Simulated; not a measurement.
**Ta(110) / 6.0 Å vacuum / Mo(110) under bias**

Do two unlike metals across vacuum rectify? Test case: Ta(110) / 6.0 Å vacuum / Mo(110).

Main program and level: unnamed code; plane-wave DFT, PBE, PAW files; density and current solved under bias between two reservoirs (Landauer), atoms on ideal sites; PAW set soft_1.

The cell holds 23 atoms: 11 Ta and 12 Mo. Its edges and angles: a = 2.860 Å, b = 2.860 Å, c = 65.579 Å, α = 90.0°, β = 90.0°, γ = 109.5°. It derives from Ta and Mo. Regions: left lead, 11 atoms (11 Ta); right lead, 12 atoms (12 Mo). Vacuum lies along c.

| Property | Result |
| --- | --- |
| conductance at 0 V | 9.4e13 S/m² |
| current density at -0.6 V | -3.33e13 A/m² |
| current density at -0.3 V | -2.11e13 A/m² |
| current density at 0.3 V | 2.85e13 A/m² |
| current density at 0.6 V | 4.87e13 A/m² |
| voltage drop at 0.6 V | 0.562 V |

In words: The junction passes 4.9e13 A/m² at 0.6 V and has a conductance of 9.4e13 S/m² at 0 V. With 0.093 G0 per surface cell the junction lies between tunnelling and contact. 93.7 % of the bias falls between the cuts in the two leads at 0.6 V, the rest at the reservoirs. From 0.3 to 0.6 V in size, I/V changes by a factor of 0.85 on the positive branch (near linear) and 0.79 on the negative one (sublinear). At ±0.6 V the current is 1.5 times larger when the lower lead has the higher Fermi level, and the half mesh gives the same sense (1.4). The leads' potential fails to repeat by up to 61 meV, more than the few hundredths of an eV wanted. On every other k-point the current differs by up to 27 % (at -0.3 V), so the mesh isn't converged. Spin-orbit coupling is left out, which matters for Ta. Mo(110) is stretched by 4.9 % in plane to fit Ta(110), at its own atomic volume.

Q: Write an input and a launch command for the first run that leads to these results.

A: The input that was run:

Input file input.yaml:

```yaml
crystal:
  lattice:
    - [1.65128, -2.3352625713, 0.0]
    - [1.65128, 2.3352625713, 0.0]
    - [0.0, 0.0, 65.578890457]
  atoms:
    - { symbol: Ta, position: [0.0, 0.0, 0.1067416657] }
    - { symbol: Ta, position: [0.5, 0.5, 0.1423516395] }
    - { symbol: Ta, position: [0.0, 0.0, 0.1779616133] }
    - { symbol: Ta, position: [0.5, 0.5, 0.2135715871] }
    - { symbol: Ta, position: [0.0, 0.0, 0.2491815609] }
    - { symbol: Ta, position: [0.5, 0.5, 0.2847915347] }
    - { symbol: Ta, position: [0.0, 0.0, 0.3204015085] }
    - { symbol: Ta, position: [0.5, 0.5, 0.3560114823] }
    - { symbol: Ta, position: [0.0, 0.0, 0.3916214561] }
    - { symbol: Ta, position: [0.5, 0.5, 0.4272314299] }
    - { symbol: Ta, position: [0.0, 0.0, 0.4628414037] }
    - { symbol: Mo, position: [0.0, 0.0, 0.55433426] }
    - { symbol: Mo, position: [0.5, 0.5, 0.5851455395] }
    - { symbol: Mo, position: [0.0, 0.0, 0.615956819] }
    - { symbol: Mo, position: [0.5, 0.5, 0.6467680985] }
    - { symbol: Mo, position: [0.0, 0.0, 0.6775793779] }
    - { symbol: Mo, position: [0.5, 0.5, 0.7083906574] }
    - { symbol: Mo, position: [0.0, 0.0, 0.7392019369] }
    - { symbol: Mo, position: [0.5, 0.5, 0.7700132164] }
    - { symbol: Mo, position: [0.0, 0.0, 0.8008244959] }
    - { symbol: Mo, position: [0.5, 0.5, 0.8316357754] }
    - { symbol: Mo, position: [0.0, 0.0, 0.8624470548] }
    - { symbol: Mo, position: [0.5, 0.5, 0.8932583343] }
kpoints:
  mp_grid: { grid: [7, 7, 1] }
hamiltonian:
  xc: pbe
  pseudopotentials: { kind: paw, paw: { folder: soft_1 } }
scf:
  occupations: { method: fermi_dirac, width: 0.1 }
  max_iter: 80
output:
  current_voltage:
    leads: [[4, 6], [16, 18]]
    bias: [0.3, -0.3, 0.6, -0.6]
    kmesh: [16, 16]
    de: 0.036
    electrode_ends: [10, 11]
  write_potential: true
  write_density: true
  volumetric_format: npy
  elf: true
```

Run with:

```console
$ dft run input.yaml --threads 4 --pin off --max-ram 15360MiB --backend cpu --events-out ev --progress --plain --runs-dir out
```

Measured cost of a run of the study that this comes from (SCF and current under bias, PBE, Ta11Mo12, 23 atoms, k-mesh 7×7×1, cutoff 420 eV): 31 min on 4 threads of Arm Neoverse V1, shared host.

[Logs are printed without paths, hosts, clocks, repeated set-up lines and the standing remarks that a program may print on its own settings, such as how far it seeks lower states.]

[Hosts, paths, dates, database ids (printed as entryN), source tags and the programs' standing remarks are cut or masked in the printed files.]
